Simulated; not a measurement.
# Antimonene monolayer in a perpendicular field

Aim: how the antimonene monolayer screens a field along its normal, and what the field does to its bands. A positive field points along +c.

Program: an electronic-structure code. Level of theory: plane-wave DFT, PBE-D3(BJ), built-in PAW, in the first sound run; inputs show where later runs differ. Results are calculated unless marked as measured.

### Step 1. Set-up

The cell holds 2 atoms: 2 Sb. Its edges and angles: a = 4.120 Å, b = 4.120 Å, c = 19.650 Å, α = 90.0°, β = 90.0°, γ = 120.0°. Vacuum lies along c.

### Step 2. Relaxation

The starting cell is a guess, so the in-plane lattice and the atoms are relaxed first, with the slab cut off from its images along the normal. The program lengthens the vector along the normal by itself, so c and the volume that it reports differ from the typed ones.

input.yaml

```yaml
crystal:
  lattice:
    - [4.12, 0.0, 0.0]
    - [-2.06, 3.5680246636, 0.0]
    - [0.0, 0.0, 19.65]
  atoms:
    - { symbol: Sb, position: [0.6666666667, 0.3333333333, 0.4580152672] }
    - { symbol: Sb, position: [0.3333333333, 0.6666666667, 0.5419847328] }
  periodic: [true, true, false]
kpoints:
  mp_grid: { grid: [12, 12, 1] }
hamiltonian:
  xc: pbe
  dispersion: d3bj
scf:
  occupations: { method: fermi_dirac, width: 0.05 }
  convergence: { dr2_threshold: 1.0e-09 }
relax:
  f_tol: 0.004
  max_steps: 90
  cell: {}
output:
  write_potential: true
  write_density: true
  volumetric_format: npy
```

Command:

```console
> dft run input.yaml --threads 2 --pin off --max-ram 3072MiB --backend cpu --events-out ev --progress --plain --runs-dir out
```

Numbers of over 12 decimals in the logs are rounded to 6 here.

The log of the run:

```text
Warning: crystal.periodic: the lattice vector that does not repeat stood 0.000° off the slab's normal, 19.650 Å along it as the deck builds it. The run solves the slab on a vector along the normal, 27.100 Å long, with every atom where it was (on the deck's vector they left 18.00 Å outside them, and the widest stretch free of ions among them is 1.65 Å). A fractional position that the run reports is one of the run's ce [...]
Warning: relax.cell: scf.convergence.dr2_threshold = 1e-9 eV is looser than the 1.4735950195e-10 eV advised for a relaxation that steers and ends on the stress (1e-10 eV for each atom of the cell: 2, times the square of relax.cell.stress_2d_tol = 0.05 N/m over 11.6 Å (the atoms' height at the walk's start and 5 Å past either face), 4.292e-2 GPa, over a crystal's default 0.05). What an SCF threshold leaves in a stress goes as its square root, and in the free energy as the threshold itself, and one threshold admits the most on a small cell: [figures from the program's tests cut] Set scf.convergence.dr2_threshold to 1.4735950195e-10 eV or tighter. [rest of the remark cut]
crystal.periodic: the lattice vector that does not repeat stood 0.000° off the slab's normal, 19.650 Å along it as the deck builds it. The run solves the slab on a vector along the normal, 27.100 Å long, with every atom where it was (on the deck's vector they left 18.00 Å outside them, and the widest stretch free of ions among them is 1.65 Å). A fractional position that the run reports is one of the run's cell, which [...]
Engine: dft, aarch64-unknown-linux-gnu
Pseudopotentials: kind: paw
Pseudopotential: Sb, paw, valence charge 15, recommended cutoff 420 eV (normal), Sb.paw
Functional definition: PBE
  parameter kappa = 0.804
  parameter beta = 0.066725
  exchange = pbe_x(kappa = kappa, mu = beta*pi^2/3)
  correlation = pbe_c(beta = beta)
Crystal: 2 atoms, lattice volume = 398.377 Å³
Basis set: ecut = 420 eV, 7687 PW (Γ), exchange–correlation on 60×60×384 points (8 copies of the dense FFT grid, shifted against one another)
Bands: 19, of which v1, the nominal top of the filled ones, is band 15 counted from 1 (14 counted from 0)
Symmetry: 12 space group operations
Space group: P-3m1 (ITA 164), of the structure as read, at distance tolerance 7.4e-5 Å
k-points: 19 of 144
Non-local potential: Sb, projectors of the file, l = 0: 2, l = 1: 2, l = 2: 2, l = 3: 2
PAW form: soft (Blöchl's): semilocal exchange-correlation on the pseudo side does not see the compensation charge
PAW one-centre angular grid: Sb, 590 points (default); XC on 64 Gauss nodes
Initial density: superposition of atomic densities (neutral atoms: chi_scale 0, normalization atom), corrected by the library's trained network
Initial wavefunctions: pseudopotential atomic-orbital guess
Functional: x = pbe(κ = 0.804, μ = 0.219515), c = pbe(β = 0.066725)
SCF iter   1: F=—  HF=-12969.282744 eV  |F-HF|=—  |Δ(HF+E_count)|=         —  Δρ=6.95e-4  dr2=3.38e-3  ethr=1.77e-3  ⟨swp⟩=12.4  Hψ=2788  notcnv=0
preconditioner: auto → Resta (q_TF=auto, 1.773 Å⁻¹)  ε∞=1.6  [insulator: Δε(μ)=1.279 eV  Ē_g=7.828 eV  σ=0.050 eV  W_gap=1.00  n_scr=20 (ndim 8)  ℏωp=5.9 eV  f_vac=0.777  D(μ)=0.00/eV (n_scr^D=0)  ε∞_Penn≈1.6  vacuum switching on, ρ_ref=4.4e-3 e/Å³]
SCF iter   2: F=—  HF=-12969.281643 eV  |F-HF|=—  |Δ(HF+E_count)|=   1.10e-3  Δρ=4.10e-4  dr2=1.03e-3  ethr=1.13e-5  ⟨swp⟩=3.0  Hψ=967  notcnv=0
SCF iter   3: F=—  HF=-12969.282308 eV  |F-HF|=—  |Δ(HF+E_count)|=   6.66e-4  Δρ=1.47e-4  dr2=7.72e-5  ethr=3.45e-6  ⟨swp⟩=2.9  Hψ=755  notcnv=0
SCF iter   4: F=—  HF=-12969.282409 eV  |F-HF|=—  |Δ(HF+E_count)|=   1.01e-4  Δρ=4.31e-5  dr2=6.82e-6  ethr=2.57e-7  ⟨swp⟩=2.9  Hψ=790  notcnv=0
SCF iter   5: F=—  HF=-12969.282417 eV  |F-HF|=—  |Δ(HF+E_count)|=   7.68e-6  Δρ=1.24e-5  dr2=7.48e-7  ethr=2.27e-8  ⟨swp⟩=3.0  Hψ=712  notcnv=0
SCF iter   6: F=—  HF=-12969.282454 eV  |F-HF|=—  |Δ(HF+E_count)|=   3.72e-5  Δρ=2.89e-6  dr2=3.30e-8  ethr=2.49e-9  ⟨swp⟩=3.0  Hψ=726  notcnv=0
SCF iter   7: F=-12969.282454 eV  HF=-12969.282454 eV  |F-HF|=1.60e-9  |Δ(HF+E_count)|=   3.25e-8  Δρ=3.09e-7  dr2=7.79e-10  ethr=3.33e-12  ⟨swp⟩=10.3  Hψ=2969  notcnv=0
SCF 1 converged in 7 iterations: F = -12969.282454 eV  dr2 = 7.79e-10
  greatest PAW one-centre occupation: 0.996 electrons in one spin orbital (limit 2), on the Sb atom at site 1 (counted from 0), in its partial waves of l = 2
relax step   1: F+E_penalty+E_count = -12969.28245434 eV  Δ(F+E_penalty+E_count) = +0.000e0 eV  max|allowed force component| = 1.606e-1 eV/Å  Δτ_max = 0.0000 Å  P = -0.632 N/m  Ω = 398.377 Å³  fix = [c, alpha, beta]  reactions: c -0.000 N/m  (7 SCF iters, accepted)
Crystal: 2 atoms, lattice volume = 393.338 Å³
Basis set: ecut = 420 eV, 7627 PW (Γ), exchange–correlation on 60×60×384 points (8 copies of the dense FFT grid, shifted against one another)
Initial density: handed on by an earlier stage of this run
Initial wavefunctions: those handed on with the density
iter 1 solved again at ethr=5.32e-6 eV; its pass at ethr=3.10e-3 eV (dr2=1.60e-3 eV) is discarded
SCF iter   1: F=—  HF=-12969.284636 eV  |F-HF|=—  |Δ(HF+E_count)|=         —  Δρ=4.79e-4  dr2=1.41e-3  ethr=5.32e-6  ⟨swp⟩=3.0  Hψ=2774  notcnv=0
preconditioner: auto → Resta (q_TF=auto, 1.777 Å⁻¹)  ε∞=1.6  [insulator: Δε(μ)=1.335 eV  Ē_g=7.953 eV  σ=0.050 eV  W_gap=1.00  n_scr=20 (ndim 8)  ℏωp=5.9 eV  f_vac=0.777  D(μ)=0.00/eV (n_scr^D=0)  ε∞_Penn≈1.6  vacuum switching on, ρ_ref=4.6e-3 e/Å³]
SCF iter   2: F=—  HF=-12969.284251 eV  |F-HF|=—  |Δ(HF+E_count)|=   3.85e-4  Δρ=2.51e-4  dr2=1.98e-4  ethr=4.69e-6  ⟨swp⟩=3.1  Hψ=681  notcnv=0
SCF iter   3: F=—  HF=-12969.284223 eV  |F-HF|=—  |Δ(HF+E_count)|=   2.79e-5  Δρ=5.27e-5  dr2=1.19e-5  ethr=6.60e-7  ⟨swp⟩=2.7  Hψ=639  notcnv=0
SCF iter   4: F=—  HF=-12969.284226 eV  |F-HF|=—  |Δ(HF+E_count)|=   2.83e-6  Δρ=1.14e-5  dr2=4.60e-7  ethr=3.97e-8  ⟨swp⟩=3.9  Hψ=751  notcnv=0
SCF iter   5: F=—  HF=-12969.284262 eV  |F-HF|=—  |Δ(HF+E_count)|=   3.56e-5  Δρ=1.99e-6  dr2=1.74e-8  ethr=1.53e-9  ⟨swp⟩=3.8  Hψ=709  notcnv=0
SCF iter   6: F=-12969.284262 eV  HF=-12969.284262 eV  |F-HF|=1.24e-9  |Δ(HF+E_count)|=   1.49e-8  Δρ=5.50e-7  dr2=8.59e-10  ethr=3.33e-12  ⟨swp⟩=10.2  Hψ=2959  notcnv=0
SCF 2 converged in 6 iterations: F = -12969.284262 eV  dr2 = 8.59e-10
relax step   2: F+E_penalty+E_count = -12969.28426154 eV  Δ(F+E_penalty+E_count) = -1.807e-3 eV  max|allowed force component| = 2.809e-1 eV/Å  Δτ_max = 0.0198 Å  P = -0.027 N/m  Ω = 393.338 Å³  energy of the carried Pulay correction = +1.536e-4 eV  fix = [c, alpha, beta]  reactions: c -0.000 N/m  (6 SCF iters, accepted)
Crystal: 2 atoms, lattice volume = 390.330 Å³
Basis set: ecut = 420 eV, 7615 PW (Γ), exchange–correlation on 60×60×384 points (8 copies of the dense FFT grid, shifted against one another)
iter 1 solved again at ethr=4.05e-6 eV; its pass at ethr=3.10e-3 eV (dr2=1.21e-3 eV) is discarded
SCF iter   1: F=—  HF=-12969.290344 eV  |F-HF|=—  |Δ(HF+E_count)|=         —  Δρ=3.98e-4  dr2=1.32e-3  ethr=4.05e-6  ⟨swp⟩=2.9  Hψ=2686  notcnv=0
preconditioner: auto → none  [insulator: Δε(μ)=1.223 eV  Ē_g=7.924 eV  σ=0.050 eV  W_gap=1.00  n_scr=14 (ndim 8)  ℏωp=5.9 eV  f_vac=0.775  D(μ)=0.00/eV (n_scr^D=0)  ε∞_Penn≈1.6]
SCF iter   2: F=—  HF=-12969.289921 eV  |F-HF|=—  |Δ(HF+E_count)|=   4.23e-4  Δρ=2.29e-4  dr2=1.22e-4  ethr=4.05e-6  ⟨swp⟩=3.2  Hψ=799  notcnv=0
SCF iter   3: F=—  HF=-12969.289891 eV  |F-HF|=—  |Δ(HF+E_count)|=   3.04e-5  Δρ=9.59e-5  dr2=1.80e-5  ethr=4.07e-7  ⟨swp⟩=3.1  Hψ=688  notcnv=0
SCF iter   4: F=—  HF=-12969.289890 eV  |F-HF|=—  |Δ(HF+E_count)|=   6.61e-7  Δρ=3.70e-5  dr2=2.79e-6  ethr=6.00e-8  ⟨swp⟩=2.6  Hψ=488  notcnv=0
SCF iter   5: F=—  HF=-12969.289926 eV  |F-HF|=—  |Δ(HF+E_count)|=   3.57e-5  Δρ=7.66e-6  dr2=1.01e-7  ethr=9.30e-9  ⟨swp⟩=2.8  Hψ=713  notcnv=0
SCF iter   6: F=—  HF=-12969.289926 eV  |F-HF|=—  |Δ(HF+E_count)|=   3.15e-9  Δρ=9.26e-7  dr2=1.36e-9  ethr=3.38e-10  ⟨swp⟩=2.6  Hψ=687  notcnv=0
SCF iter   7: F=-12969.289926 eV  HF=-12969.289926 eV  |F-HF|=2.36e-11  |Δ(HF+E_count)|=  6.58e-10  Δρ=9.07e-8  dr2=2.90e-11  ethr=3.33e-12  ⟨swp⟩=11.5  Hψ=2608  notcnv=0
SCF 3 converged in 7 iterations: F = -12969.289926 eV  dr2 = 2.90e-11
relax step   3: F+E_penalty+E_count = -12969.28992572 eV  Δ(F+E_penalty+E_count) = -5.664e-3 eV  max|allowed force component| = 2.156e-2 eV/Å  Δτ_max = 0.0170 Å  P = -0.094 N/m  Ω = 390.330 Å³  energy of the carried Pulay correction = +2.462e-4 eV  fix = [c, alpha, beta]  reactions: c -0.000 N/m  (7 SCF iters, accepted)
[...]
relax step   4: F+E_penalty+E_count = -12969.29028732 eV  Δ(F+E_penalty+E_count) = -3.616e-4 eV  max|allowed force component| = 4.252e-3 eV/Å  Δτ_max = 0.0033 Å  P = -0.016 N/m  Ω = 388.411 Å³  energy of the carried Pulay correction = +3.057e-4 eV  fix = [c, alpha, beta]  reactions: c -0.000 N/m  (5 SCF iters, accepted)
[...]
relax step   5: F+E_penalty+E_count = -12969.29029940 eV  Δ(F+E_penalty+E_count) = -1.208e-5 eV  max|allowed force component| = 5.998e-4 eV/Å  Δτ_max = 0.0000 Å  P = -0.001 N/m  Ω = 388.171 Å³  energy of the carried Pulay correction = +3.132e-4 eV  fix = [c, alpha, beta]  reactions: c -0.000 N/m  (4 SCF iters, accepted)
Initial wavefunctions: pseudopotential atomic-orbital guess (no wavefunctions were taken with the density)
iter 1 solved again at ethr=1.28e-6 eV; its pass at ethr=3.10e-3 eV (dr2=3.83e-4 eV) is discarded
SCF iter   1: F=—  HF=-12969.289928 eV  |F-HF|=—  |Δ(HF+E_count)|=         —  Δρ=9.98e-6  dr2=4.79e-8  ethr=1.28e-6  ⟨swp⟩=4.7  Hψ=4020  notcnv=0
eigensolver tolerance schedule: the retry pair's looser diagonalisation over-reported the residual by 7999.79 of it (diagonalisation noise at an unbounded share of the residual, at the tolerance the schedule requests for it); recorded, not acted on — ethr = c·dr2/N_el stays at c = 1.0e-1
preconditioner: auto → none  [insulator: Δε(μ)=1.175 eV  Ē_g=7.924 eV  σ=0.050 eV  W_gap=1.00  n_scr=14 (ndim 8)  ℏωp=6.0 eV  f_vac=0.775  D(μ)=0.00/eV (n_scr^D=0)  ε∞_Penn≈1.6]
SCF iter   2: F=—  HF=-12969.289965 eV  |F-HF|=—  |Δ(HF+E_count)|=   3.69e-5  Δρ=5.20e-6  dr2=1.45e-8  ethr=1.60e-10  ⟨swp⟩=5.1  Hψ=1094  notcnv=0
SCF iter   3: F=—  HF=-12969.289965 eV  |F-HF|=—  |Δ(HF+E_count)|=   4.62e-8  Δρ=9.31e-7  dr2=3.48e-9  ethr=4.84e-11  ⟨swp⟩=2.7  Hψ=679  notcnv=0
SCF iter   4: F=-12969.289965 eV  HF=-12969.289965 eV  |F-HF|=1.51e-10  |Δ(HF+E_count)|=   1.04e-9  Δρ=3.39e-7  dr2=2.37e-10  ethr=3.33e-12  ⟨swp⟩=16.4  Hψ=3040  notcnv=0
SCF 6 converged in 4 iterations: F = -12969.289965 eV  dr2 = 2.37e-10
relax step   6: F+E_penalty+E_count = -12969.28996539 eV  Δ(F+E_penalty+E_count) = +3.340e-4 eV  max|allowed force component| = 5.287e-4 eV/Å  Δτ_max = 0.0000 Å  P = +0.001 N/m  Ω = 388.171 Å³  fix = [c, alpha, beta]  reactions: c +0.000 N/m  stress off target by 6.16e-4 N/m on what of the cell is left free  SCF on the basis re-selected at this cell (its energy is not comparable with the rows above)  (4 SCF iters)
basis re-selected at this cell: Δ(F+E_penalty+E_count) = +3.340e-4 eV, ΔP = +0.001 N/m vs the last step (what re-selecting the basis moved, of the pressure what is left beyond the Pulay correction that the steps carried, after the strain that the cell walked since its last selection, with what the two solves' SCF thresholds leave and, on support functions, any second-order correction that the steps lacked; it is no m [...]
SCF converged after 4 iterations
Free energy (F): -12969.289965 eV
Harris-Foulkes:  -12969.289965 eV  (|F-HF|=1.51e-10)
Internal energy: -12969.289965 eV  (E = F + TS)
E sigma→0 (E₀):  -12969.289965 eV
Entropy (-TS):   -0.000001 eV (-0.000 meV/atom)
Fermi energy:    -4.134345 eV
--- Per-component energies (eV) ---
  E_band       = -757.495751
  E_kinetic    = 412.967246
  E_local      = -35527.504945  (includes V_loc(G=0)·N_el)
  E_nonlocal   = 724.321366
  E_hartree    = 17406.253734
  E_xc         = -275.934451
  E_vxc        = -191.068208  (∫ρ·V_xc dr)
  E_paw        = -9150.587914  (= ΣΔE_a)
  E_vpaw       = -988.719923  (= ΣTr[D̂ρ^β])
  E_aug_tail   = -0.000003  (compensation charges beyond the density's cutoff)
  E_ewald      = 13441.668417
  E_disp       = -0.473415  (pairwise vdW)
  E_smearing   = -0.000001  (= −TS)
  E_closure    = 0.000000  (closes the sum)
  Σ components = -12969.289965   (vs F -12969.289965, Δ=0.00e0)
--- Forces (eV/Å), atoms counted from 1 ---
  atom   1  Sb     0.00000000     0.00000000     0.00052874
  atom   2  Sb     0.00000000    -0.00000000    -0.00052874
  max |Σ_I F_I| component: 9.25e-18 eV/Å
--- 2D stress c σ (N/m, compression-positive) ---
        0.000616      -0.000000       0.000000
       -0.000000       0.000616       0.000000
        0.000000       0.000000       0.000000
  P = ½ c Tr σ = 0.0006 N/m
--- Band table (eV; the first three rows and the last of 19) ---
  k-point 0: bands = [... 11 lower, -11.1813, -5.5098, -4.6922, -4.6922, -3.0270, -1.9081, -1.9081, -0.5403]
  k-point 1: bands = [... 11 lower, -11.1711, -5.4739, -5.4400, -4.8710, -2.5613, -1.9866, -1.7407, -0.4302]
  k-point 2: bands = [... 11 lower, -11.1739, -6.5629, -5.3959, -5.2656, -2.9508, -1.4243, -1.3758, -0.1753]
  k-point 18: bands = [... 11 lower, -13.2788, -8.3767, -6.6494, -6.6494, -3.3742, -1.2020, -1.2020, 1.8356]
  the weakly bound empty levels are not read free of the cell's end (no_gap_told)
--- Relaxed structure (5 steps of the walk, 5 accepted, 1 SCFs on fresh bases) ---
  F+E_penalty+E_count = -12969.28996539 eV   max|allowed force component| = 5.287e-4 eV/Å   (the final SCF, on the basis selected at the relaxed cell)
  cell:  # Å, volume = 388.1707 Å³
    - [4.066880, 0, 0]
    - [-2.033440, 3.522022, 0]
    - [0, 0, 27.09999999808]
  atoms:
    - { symbol: Sb, position: [0.666667, 0.333333, 0.332084] }
    - { symbol: Sb, position: [0.333333, 0.666667, 0.393008] }
```

It took 47 s on 2 threads of Arm Neoverse N1, shared host; peak memory 0.59 GiB; 93 s of CPU time.

The steps of the relaxation:

```
step  energy less that of the first step (eV)  largest force component (eV/Å)  volume (Å³)
   1                                   0.0000                          0.1606       398.38
   2                                  -0.0018                          0.2809       393.34
   3                                  -0.0075                          0.0216       390.33
   4                                  -0.0078                          0.0043       388.41
   5                                  -0.0078                          0.0006       388.17
  6*                                  -0.0075                          0.0005       388.17
```

Relaxation steps marked * repeat the geometry before them on a plane-wave basis chosen anew for their cell, so energy and pressure can jump there.

The run keeps the 12 symmetry operations that it works with, so distortions that break them were not tested.

```
cell as run  before  after  change
      a (Å)   4.120  4.067  -1.3 %
      b (Å)   4.120  4.067  -1.3 %
```

The relaxed structure:

```xyz
2
Lattice="4.0669 0.0000 0.0000 -2.0334 3.5220 0.0000 0.0000 0.0000 27.1000" Properties=species:S:1:pos:R:3
Sb    2.0334    1.1740    8.9995
Sb    0.0000    2.3480   10.6505
```

The lattice constant a goes from 4.120 to 4.067 Å.

(Continued in part 2 of 4.)

[Logs are printed without paths, hosts, clocks, repeated set-up lines and the standing remarks that a program may print on its own settings, such as how far it seeks lower states.]

[Hosts, paths, dates, database ids (printed as entryN), source tags and the programs' standing remarks are cut or masked in the printed files.]

[Maps of the electrostatic potential energy from the program leave out the sawtooth potential of an applied field or a dipole correction, so their vacuum need not be flat; planar profiles and work functions include it.]
